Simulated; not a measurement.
## CuRhS2 (model structure): optical spectrum from first principles

Aim: the dielectric function of CuRhS2 (model structure), and the optical constants that follow from it. The structure is a model built here, which may or may not match a known phase. It was built so: All O replaced by S in the R-3m structure of CuRhO2.

Main program and level: unnamed code; DFT, PBE, plane-wave PAW, default files, scalar-relativistic, independent-particle optical response without local fields.

### 1. Set-up

The structure is trigonal, space group R-3m (No. 166). Conventional cell: a = 3.607 Å, b = 3.607 Å, c = 20.133 Å, α = 90.00°, β = 90.00°, γ = 120.00°. Nearest to Rh lie 6 S at 2.36 Å. Cu has 2 S at 2.23 Å nearest. Nearest to S lie 1 Cu at 2.23 Å and 3 Rh at 2.36 Å. All O replaced by S in the R-3m structure of CuRhO2. Farther neighbours and most contacts between anions are not listed.

Structure file:

```cif
data_structure
_symmetry_space_group_name_H-M 'P 1'
_symmetry_Int_Tables_number 1
_cell_length_a 7.0266
_cell_length_b 7.0266
_cell_length_c 7.0266
_cell_angle_alpha 29.742
_cell_angle_beta 29.742
_cell_angle_gamma 29.742
_cell_volume 75.60
loop_
_atom_site_label
_atom_site_type_symbol
_atom_site_fract_x
_atom_site_fract_y
_atom_site_fract_z
_atom_site_occupancy
Rh1 Rh 0.50000 0.50000 0.50000 1
Cu2 Cu 0.00000 0.00000 0.00000 1
S3 S 0.88900 0.88900 0.88900 1
S4 S 0.11100 0.11100 0.11100 1
```

### 2. Relaxation

The structure was built or cut out here, so it is relaxed before any spectrum is computed.

This step: DFT, PBE, plane-wave PAW, default files, scalar-relativistic, relaxation.

File input.yaml:

```yaml
crystal:
  lattice:
    - [1.8033436, 1.04116091, 6.71097947]
    - [-1.8033436, 1.04116091, 6.71097947]
    - [0.0, -2.08232182, 6.71097947]
  atoms:
    - { symbol: Rh, position: [0.5, 0.5, 0.5] }
    - { symbol: Cu, position: [0.0, 0.0, 0.0] }
    - { symbol: S, position: [0.889, 0.889, 0.889] }
    - { symbol: S, position: [0.111, 0.111, 0.111] }
kpoints:
  mp_grid: { grid: [7, 7, 7] }
scf:
  occupations: { method: fermi_dirac, width: 0.05 }
hamiltonian:
  xc: pbe
  pseudopotentials: { kind: paw }
output:
  forces: true
  stress: true
relax:
  f_tol: 0.02
  max_steps: 50
  cell: {}
```

On the command line:

```bash
$ dft run input.yaml --threads 2 --pin off --max-ram 5120MiB --backend cpu --events-out ev --progress --plain --runs-dir out
```

Numbers of over 12 decimals in the logs are rounded to 6 here.

Log:

```text
basis.fft_grid_basis auto: the FFT boxes are laid along the combinations [[1, 0, -1], [0, 1, -1], [0, 0, 1]] of the cell's own vectors, 3.607, 3.607 and 7.027 Å long. The dense box has 25×25×48 points. Along the cell's own vectors, as sized, it would have 48×48×48, 3.69 times as many. Of the 12 symmetry operations that the crystal satisfies within crystal.symmetry.tolerance (time reversal apart; of a slab, those that [...]
Engine: dft, aarch64-unknown-linux-gnu
Pseudopotentials: kind: paw
Pseudopotential: Rh, paw, valence charge 17, recommended cutoff 420 eV (normal), Rh.paw
Pseudopotential: Cu, paw, valence charge 19, recommended cutoff 420 eV (normal), Cu.paw
Pseudopotential: S, paw, valence charge 6, recommended cutoff 420 eV (normal), S.paw
Functional definition: PBE
  parameter kappa = 0.804
  parameter beta = 0.066725
  exchange = pbe_x(kappa = kappa, mu = beta*pi^2/3)
  correlation = pbe_c(beta = beta)
Crystal: 4 atoms, lattice volume = 75.602 Å³
Basis set: ecut = 420 eV, 1469 PW (Γ), FFT grids on a1−a3, a2−a3, a3, exchange–correlation on 50×50×96 points (8 copies of the dense FFT grid, shifted against one another)
Bands: 29, of which v1, the nominal top of the filled ones, is band 24 counted from 1 (23 counted from 0)
Symmetry: 12 space group operations
Space group: R-3m (ITA 166), of the structure as read, at distance tolerance 4.2e-5 Å
k-points: 44 of 343
Non-local potential: Rh, projectors of the file, l = 0: 3, l = 1: 2, l = 2: 2, l = 3: 1
Non-local potential: Cu, projectors of the file, l = 0: 3, l = 1: 2, l = 2: 3, l = 3: 1
Non-local potential: S, projectors of the file, l = 0: 2, l = 1: 2, l = 2: 2
PAW form: soft (Blöchl's): semilocal exchange-correlation on the pseudo side does not see the compensation charge
PAW one-centre angular grid: Rh, 590 points (default); XC on 64 Gauss nodes
PAW one-centre angular grid: Cu, 590 points (default); XC on 64 Gauss nodes
PAW one-centre angular grid: S, 110 points (default); XC on 64 Gauss nodes
Initial density: superposition of atomic densities (neutral atoms: chi_scale 0, normalization atom), corrected by the library's trained network
Initial wavefunctions: pseudopotential atomic-orbital guess
Functional: x = pbe(κ = 0.804, μ = 0.219515), c = pbe(β = 0.066725)
SCF iter   1: F=—  HF=-14833.529683 eV  |F-HF|=—  |Δ(HF+E_count)|=         —  Δρ=5.01e-3  dr2=1.07e-2  ethr=1.77e-3  ⟨swp⟩=5.8  Hψ=5435  notcnv=0
preconditioner: auto → Resta (q_TF=auto, 2.529 Å⁻¹)  ε∞=10.3  [insulator: Δε(μ)=0.778 eV  Ē_g=7.935 eV  σ=0.050 eV  W_gap=1.00  n_scr=22 (ndim 8)  ℏωp=24.2 eV  f_vac=0.065  D(μ)=0.00/eV (n_scr^D=0)  ε∞_Penn≈10.3]
SCF iter   2: F=—  HF=-14833.530753 eV  |F-HF|=—  |Δ(HF+E_count)|=   1.07e-3  Δρ=4.20e-3  dr2=7.36e-3  ethr=2.23e-5  ⟨swp⟩=2.0  Hψ=2794  notcnv=0  defer=10
SCF iter   3: F=—  HF=-14833.529255 eV  |F-HF|=—  |Δ(HF+E_count)|=   1.50e-3  Δρ=1.63e-3  dr2=1.14e-3  ethr=1.53e-5  ⟨swp⟩=2.0  Hψ=1832  notcnv=0  defer=10
SCF iter   4: F=—  HF=-14833.529420 eV  |F-HF|=—  |Δ(HF+E_count)|=   1.66e-4  Δρ=4.12e-4  dr2=1.65e-4  ethr=2.37e-6  ⟨swp⟩=2.7  Hψ=2059  notcnv=0  defer=10
SCF iter   5: F=—  HF=-14833.529433 eV  |F-HF|=—  |Δ(HF+E_count)|=   1.24e-5  Δρ=2.98e-4  dr2=4.26e-5  ethr=3.43e-7  ⟨swp⟩=2.6  Hψ=1809  notcnv=0  defer=10
SCF iter   6: F=—  HF=-14833.529519 eV  |F-HF|=—  |Δ(HF+E_count)|=   8.67e-5  Δρ=6.80e-5  dr2=3.26e-6  ethr=8.87e-8  ⟨swp⟩=2.1  Hψ=1624  notcnv=0  defer=10
SCF iter   7: F=—  HF=-14833.529521 eV  |F-HF|=—  |Δ(HF+E_count)|=   1.05e-6  Δρ=2.72e-5  dr2=5.40e-7  ethr=6.80e-9  ⟨swp⟩=2.5  Hψ=1855  notcnv=0  defer=10
SCF iter   8: F=—  HF=-14833.529521 eV  |F-HF|=—  |Δ(HF+E_count)|=   5.56e-7  Δρ=1.78e-5  dr2=2.08e-7  ethr=1.12e-9  ⟨swp⟩=2.0  Hψ=1864  notcnv=0  defer=10
SCF iter   9: F=-14833.529521 eV  HF=-14833.529521 eV  |F-HF|=2.89e-9  |Δ(HF+E_count)|=   4.84e-8  Δρ=4.19e-6  dr2=9.98e-9  ethr=2.08e-10  ⟨swp⟩=4.0  Hψ=4257  notcnv=0
SCF 1 converged in 9 iterations: F = -14833.529521 eV  dr2 = 9.98e-9
  greatest PAW one-centre occupation: 1.000 electrons in one spin orbital (limit 2), on the Cu atom at site 1 (counted from 0), in its partial waves of l = 0
relax step   1: F+E_penalty+E_count = -14833.52952111 eV  Δ(F+E_penalty+E_count) = +0.000e0 eV  max|allowed force component| = 1.154e0 eV/Å  Δτ_max = 0.0000 Å  P = -0.705 GPa  Ω = 75.602 Å³  (9 SCF iters, dr2 threshold 1.00e-7 eV, accepted)
Crystal: 4 atoms, lattice volume = 74.599 Å³
Basis set: ecut = 420 eV, 1451 PW (Γ), FFT grids on a1−a3, a2−a3, a3, exchange–correlation on 50×50×96 points (8 copies of the dense FFT grid, shifted against one another)
Initial density: handed on by an earlier stage of this run
Initial wavefunctions: those handed on with the density
iter 1 solved again at ethr=4.62e-5 eV; its pass at ethr=3.10e-3 eV (dr2=2.22e-2 eV) is discarded
SCF iter   1: F=—  HF=-14833.599930 eV  |F-HF|=—  |Δ(HF+E_count)|=         —  Δρ=8.12e-3  dr2=2.26e-2  ethr=4.62e-5  ⟨swp⟩=1.0  Hψ=6282  notcnv=0
preconditioner: auto → Resta (q_TF=auto, 2.535 Å⁻¹)  ε∞=10.4  [insulator: Δε(μ)=0.707 eV  Ē_g=7.940 eV  σ=0.050 eV  W_gap=1.00  n_scr=22 (ndim 8)  ℏωp=24.3 eV  f_vac=0.045  D(μ)=0.00/eV (n_scr^D=0)  ε∞_Penn≈10.4]
SCF iter   2: F=—  HF=-14833.599808 eV  |F-HF|=—  |Δ(HF+E_count)|=   1.23e-4  Δρ=5.42e-3  dr2=1.05e-2  ethr=4.62e-5  ⟨swp⟩=2.0  Hψ=1914  notcnv=0
SCF iter   3: F=—  HF=-14833.597783 eV  |F-HF|=—  |Δ(HF+E_count)|=   2.02e-3  Δρ=3.27e-3  dr2=4.21e-3  ethr=2.20e-5  ⟨swp⟩=2.0  Hψ=2516  notcnv=0  defer=2
SCF iter   4: F=—  HF=-14833.597390 eV  |F-HF|=—  |Δ(HF+E_count)|=   3.92e-4  Δρ=1.28e-3  dr2=6.41e-4  ethr=8.77e-6  ⟨swp⟩=1.0  Hψ=1529  notcnv=0  defer=2
SCF iter   5: F=—  HF=-14833.597354 eV  |F-HF|=—  |Δ(HF+E_count)|=   3.66e-5  Δρ=3.55e-4  dr2=7.02e-5  ethr=1.34e-6  ⟨swp⟩=2.1  Hψ=1561  notcnv=0  defer=2
SCF iter   6: F=—  HF=-14833.597292 eV  |F-HF|=—  |Δ(HF+E_count)|=   6.19e-5  Δρ=9.37e-5  dr2=8.32e-6  ethr=1.46e-7  ⟨swp⟩=2.1  Hψ=1967  notcnv=0  defer=2
SCF iter   7: F=—  HF=-14833.597294 eV  |F-HF|=—  |Δ(HF+E_count)|=   1.77e-6  Δρ=4.89e-5  dr2=1.87e-6  ethr=1.73e-8  ⟨swp⟩=2.3  Hψ=1938  notcnv=0  defer=2
SCF iter   8: F=-14833.597294 eV  HF=-14833.597294 eV  |F-HF|=4.96e-8  |Δ(HF+E_count)|=   1.82e-7  Δρ=7.28e-6  dr2=5.76e-8  ethr=8.33e-10  ⟨swp⟩=3.0  Hψ=4974  notcnv=0
SCF 2 converged in 8 iterations: F = -14833.597294 eV  dr2 = 5.76e-8
relax step   2: F+E_penalty+E_count = -14833.59729364 eV  Δ(F+E_penalty+E_count) = -6.777e-2 eV  max|allowed force component| = 2.735e-1 eV/Å  Δτ_max = 0.0624 Å  P = -1.159 GPa  Ω = 74.599 Å³  energy of the carried Pulay correction = +3.317e-4 eV  (8 SCF iters, dr2 threshold 4.00e-7 eV, accepted)
Crystal: 4 atoms, lattice volume = 73.972 Å³
Basis set: ecut = 420 eV, 1433 PW (Γ), FFT grids on a1−a3, a2−a3, a3, exchange–correlation on 50×50×96 points (8 copies of the dense FFT grid, shifted against one another)
iter 1 solved again at ethr=1.69e-5 eV; its pass at ethr=3.10e-3 eV (dr2=8.13e-3 eV) is discarded
SCF iter   1: F=—  HF=-14833.616772 eV  |F-HF|=—  |Δ(HF+E_count)|=         —  Δρ=4.33e-3  dr2=8.16e-3  ethr=1.69e-5  ⟨swp⟩=1.1  Hψ=6142  notcnv=0
preconditioner: auto → Resta (q_TF=auto, 2.539 Å⁻¹)  ε∞=10.2  [insulator: Δε(μ)=0.708 eV  Ē_g=8.032 eV  σ=0.050 eV  W_gap=1.00  n_scr=22 (ndim 8)  ℏωp=24.4 eV  f_vac=0.045  D(μ)=0.00/eV (n_scr^D=0)  ε∞_Penn≈10.2]
SCF iter   2: F=—  HF=-14833.616771 eV  |F-HF|=—  |Δ(HF+E_count)|=   1.04e-6  Δρ=3.10e-3  dr2=4.38e-3  ethr=1.69e-5  ⟨swp⟩=2.0  Hψ=2440  notcnv=0
SCF iter   3: F=—  HF=-14833.615634 eV  |F-HF|=—  |Δ(HF+E_count)|=   1.14e-3  Δρ=1.35e-3  dr2=7.74e-4  ethr=9.12e-6  ⟨swp⟩=2.0  Hψ=2219  notcnv=0
SCF iter   4: F=—  HF=-14833.615524 eV  |F-HF|=—  |Δ(HF+E_count)|=   1.10e-4  Δρ=3.56e-4  dr2=8.28e-5  ethr=1.61e-6  ⟨swp⟩=2.5  Hψ=1897  notcnv=0
SCF iter   5: F=—  HF=-14833.615458 eV  |F-HF|=—  |Δ(HF+E_count)|=   6.63e-5  Δρ=1.95e-4  dr2=2.64e-5  ethr=1.73e-7  ⟨swp⟩=2.4  Hψ=1805  notcnv=0
SCF iter   6: F=—  HF=-14833.615460 eV  |F-HF|=—  |Δ(HF+E_count)|=   2.27e-6  Δρ=3.90e-5  dr2=2.06e-6  ethr=5.49e-8  ⟨swp⟩=2.0  Hψ=1534  notcnv=0
SCF iter   7: F=—  HF=-14833.615461 eV  |F-HF|=—  |Δ(HF+E_count)|=   7.54e-7  Δρ=3.64e-5  dr2=8.76e-7  ethr=8.33e-10  ⟨swp⟩=4.0  Hψ=4396  notcnv=0
SCF iter   8: F=-14833.615461 eV  HF=-14833.615461 eV  |F-HF|=1.14e-8  |Δ(HF+E_count)|=   9.58e-8  Δρ=4.95e-6  dr2=1.90e-8  ethr=8.33e-10  ⟨swp⟩=4.0  Hψ=4155  notcnv=0
SCF 3 converged in 8 iterations: F = -14833.615461 eV  dr2 = 1.90e-8
relax step   3: F+E_penalty+E_count = -14833.61546125 eV  Δ(F+E_penalty+E_count) = -1.817e-2 eV  max|allowed force component| = 8.673e-3 eV/Å  Δτ_max = 0.0073 Å  P = +0.039 GPa  Ω = 73.972 Å³  energy of the carried Pulay correction = +5.414e-4 eV  (8 SCF iters, dr2 threshold 4.00e-7 eV, accepted)
[...]
relax step   4: F+E_penalty+E_count = -14833.61575909 eV  Δ(F+E_penalty+E_count) = -2.978e-4 eV  max|allowed force component| = 7.504e-4 eV/Å  Δτ_max = 0.0032 Å  P = +0.018 GPa  Ω = 74.097 Å³  energy of the carried Pulay correction = +4.996e-4 eV  (6 SCF iters, dr2 threshold 1.70e-7 eV, accepted)
Basis set: ecut = 420 eV, 1433 PW (Γ), FFT grids on a1−a3, a2−a3, a3, exchange–correlation on 48×48×96 points (8 copies of the dense FFT grid, shifted against one another)
Initial wavefunctions: pseudopotential atomic-orbital guess (no wavefunctions were taken with the density)
iter 1 solved again at ethr=1.19e-7 eV; its pass at ethr=3.10e-3 eV (dr2=5.70e-5 eV) is discarded
SCF iter   1: F=—  HF=-14833.615323 eV  |F-HF|=—  |Δ(HF+E_count)|=         —  Δρ=4.39e-5  dr2=2.11e-7  ethr=1.19e-7  ⟨swp⟩=3.1  Hψ=8967  notcnv=0
preconditioner: auto → Resta (q_TF=auto, 2.538 Å⁻¹)  ε∞=10.2  [insulator: Δε(μ)=0.713 eV  Ē_g=8.044 eV  σ=0.050 eV  W_gap=1.00  n_scr=22 (ndim 8)  ℏωp=24.4 eV  f_vac=0.053  D(μ)=0.00/eV (n_scr^D=0)  ε∞_Penn≈10.2]
SCF iter   2: F=—  HF=-14833.615241 eV  |F-HF|=—  |Δ(HF+E_count)|=   8.14e-5  Δρ=4.56e-5  dr2=9.28e-7  ethr=4.40e-10  ⟨swp⟩=2.0  Hψ=2331  notcnv=0
SCF iter   3: F=—  HF=-14833.615241 eV  |F-HF|=—  |Δ(HF+E_count)|=   2.50e-8  Δρ=2.02e-5  dr2=8.89e-8  ethr=4.40e-10  ⟨swp⟩=2.0  Hψ=2329  notcnv=0
SCF iter   4: F=—  HF=-14833.615241 eV  |F-HF|=—  |Δ(HF+E_count)|=   1.68e-8  Δρ=8.43e-6  dr2=2.01e-8  ethr=1.85e-10  ⟨swp⟩=2.0  Hψ=1730  notcnv=0
SCF iter   5: F=—  HF=-14833.615241 eV  |F-HF|=—  |Δ(HF+E_count)|=   2.78e-9  Δρ=2.97e-6  dr2=3.03e-9  ethr=4.20e-11  ⟨swp⟩=2.5  Hψ=2079  notcnv=0
SCF iter   6: F=—  HF=-14833.615241 eV  |F-HF|=—  |Δ(HF+E_count)|=   1.63e-9  Δρ=1.12e-6  dr2=6.16e-10  ethr=6.31e-12  ⟨swp⟩=2.0  Hψ=1846  notcnv=0
SCF iter   7: F=—  HF=-14833.615241 eV  |F-HF|=—  |Δ(HF+E_count)|=  1.93e-10  Δρ=3.26e-7  dr2=1.16e-10  ethr=1.28e-12  ⟨swp⟩=2.0  Hψ=1687  notcnv=0
SCF iter   8: F=-14833.615241 eV  HF=-14833.615241 eV  |F-HF|=1.27e-11  |Δ(HF+E_count)|=  3.46e-11  Δρ=1.56e-7  dr2=1.89e-11  ethr=1.00e-12  ⟨swp⟩=4.0  Hψ=4227  notcnv=0
SCF 5 converged in 8 iterations: F = -14833.615241 eV  dr2 = 1.89e-11
relax step   5: F+E_penalty+E_count = -14833.61524126 eV  Δ(F+E_penalty+E_count) = +5.178e-4 eV  max|allowed force component| = 5.977e-4 eV/Å  Δτ_max = 0.0000 Å  P = +0.019 GPa  Ω = 74.097 Å³  stress off target by 3.76e-2 GPa  SCF on the basis re-selected at this cell (its energy is not comparable with the rows above)  (8 SCF iters)
basis re-selected at this cell: Δ(F+E_penalty+E_count) = +5.178e-4 eV, ΔP = +0.001 GPa vs the last step (what re-selecting the basis moved, of the pressure what is left beyond the Pulay correction that the steps carried, after the strain that the cell walked since its last selection, with what the two solves' SCF thresholds leave and, on support functions, any second-order correction that the steps lacked; it is no measure of the basis error at this ecutwfc). The dense FFT grid was sized anew with the basis: this SCF ran on 24×24×48 points, the steps before it on 25×25×48, so part of this shift can come from that change (see relax.cell in the input reference). [rest of the remark cut]
SCF converged after 8 iterations
Free energy (F): -14833.615241 eV
Harris-Foulkes:  -14833.615241 eV  (|F-HF|=1.27e-11)
Internal energy: -14833.615196 eV  (E = F + TS)
E sigma→0 (E₀):  -14833.615219 eV
Entropy (-TS):   -0.000045 eV (-0.011 meV/atom)
Fermi energy:    9.616323 eV
--- Per-component energies (eV) ---
  E_band       = -753.327550
  E_kinetic    = 1089.217840
  E_local      = -8250.610474  (includes V_loc(G=0)·N_el)
  E_nonlocal   = 805.517312
  E_hartree    = 3455.757133
  E_xc         = -504.488929
  E_vxc        = -567.445563  (∫ρ·V_xc dr)
  E_paw        = -6455.163473  (= ΣΔE_a)
  E_vpaw       = -741.522372  (= ΣTr[D̂ρ^β])
  E_aug_tail   = 0.001164  (compensation charges beyond the density's cutoff)
  E_ewald      = -4973.845770
  E_smearing   = -0.000045  (= −TS)
  E_closure    = 0.000000  (closes the sum)
  Σ components = -14833.615241   (vs F -14833.615241, Δ=0.00e0)
--- Forces (eV/Å), atoms counted from 1 ---
  atom   1  Rh    -0.00000000     0.00000000     0.00000000
  atom   2  Cu    -0.00000000     0.00000000     0.00000000
  atom   3  S     -0.00000000    -0.00000000    -0.00059771
  atom   4  S      0.00000000     0.00000000     0.00059771
  max |Σ_I F_I| component: 2.52e-29 eV/Å
--- Stress (GPa, compression-positive) ---
        0.009241       0.000000       0.000000
        0.000000       0.009241      -0.000000
        0.000000      -0.000000       0.037580
  P = ⅓ Tr σ = 0.0187 GPa (0.187 kbar)
--- Relaxed structure (4 steps of the walk, 4 accepted, 1 SCFs on fresh bases) ---
  F+E_penalty+E_count = -14833.61524126 eV   max|allowed force component| = 5.977e-4 eV/Å   (the final SCF, on the basis selected at the relaxed cell)
  cell:  # Å, volume = 74.0967 Å³
    - [1.793032, 1.035208, 6.653224]
    - [-1.793032, 1.035208, 6.653224]
    - [0, -2.070415, 6.653224]
  atoms:
    - { symbol: Rh, position: [0.500000, 0.500000, 0.500000] }
    - { symbol: Cu, position: [-1.130895309891086e-19, -1.1308953098911344e-19, -1.1308953098911118e-19] }
    - { symbol: S, position: [0.892308, 0.892308, 0.892308] }
    - { symbol: S, position: [0.107692, 0.107692, 0.107692] }
```

Run time: 12 s. Hardware: 2 threads of Arm Neoverse V2, shared host; peak memory 0.41 GiB; 23 s of CPU time.

The steps of the relaxation:

```csv
step,energy less that of the first step (eV),largest force component (eV/Å),pressure (GPa),volume (Å³)
1,0.0000,1.1539,-0.70,75.60
2,-0.0678,0.2735,-1.16,74.60
3,-0.0859,0.0087,0.04,73.97
4,-0.0862,0.0008,0.02,74.10
5*,-0.0857,0.0006,0.02,74.10
```

Relaxation steps marked * repeat the geometry before them on a plane-wave basis chosen anew for their cell, so energy and pressure can jump there.

The run keeps the 12 symmetry operations that it works with, so distortions that break them were not tested.

```csv
"conventional cell, symmetrised",before,after,change
a (Å),3.607,3.586,-0.6 %
b (Å),3.607,3.586,-0.6 %
c (Å),20.133,19.960,-0.9 %
volume (Å³/atom),18.90,18.52,-2.0 %
```

The atoms that moved most (Å, as changes of fractional coordinates times the final cell):

```csv
atom,dx,dy,dz,length
S3,0.000,0.000,0.066,0.066
S4,0.000,0.000,-0.066,0.066
```

The relaxation ends with a largest force component of 6.0e-4 eV/Å and a pressure of 0.02 GPa.

[end of part 1 of 2]

[Logs are printed without paths, hosts, clocks, repeated set-up lines and the standing remarks that a program may print on its own settings, such as how far it seeks lower states.]

[Hosts, paths, dates, database ids (printed as entryN), source tags and the programs' standing remarks are cut or masked in the printed files.]
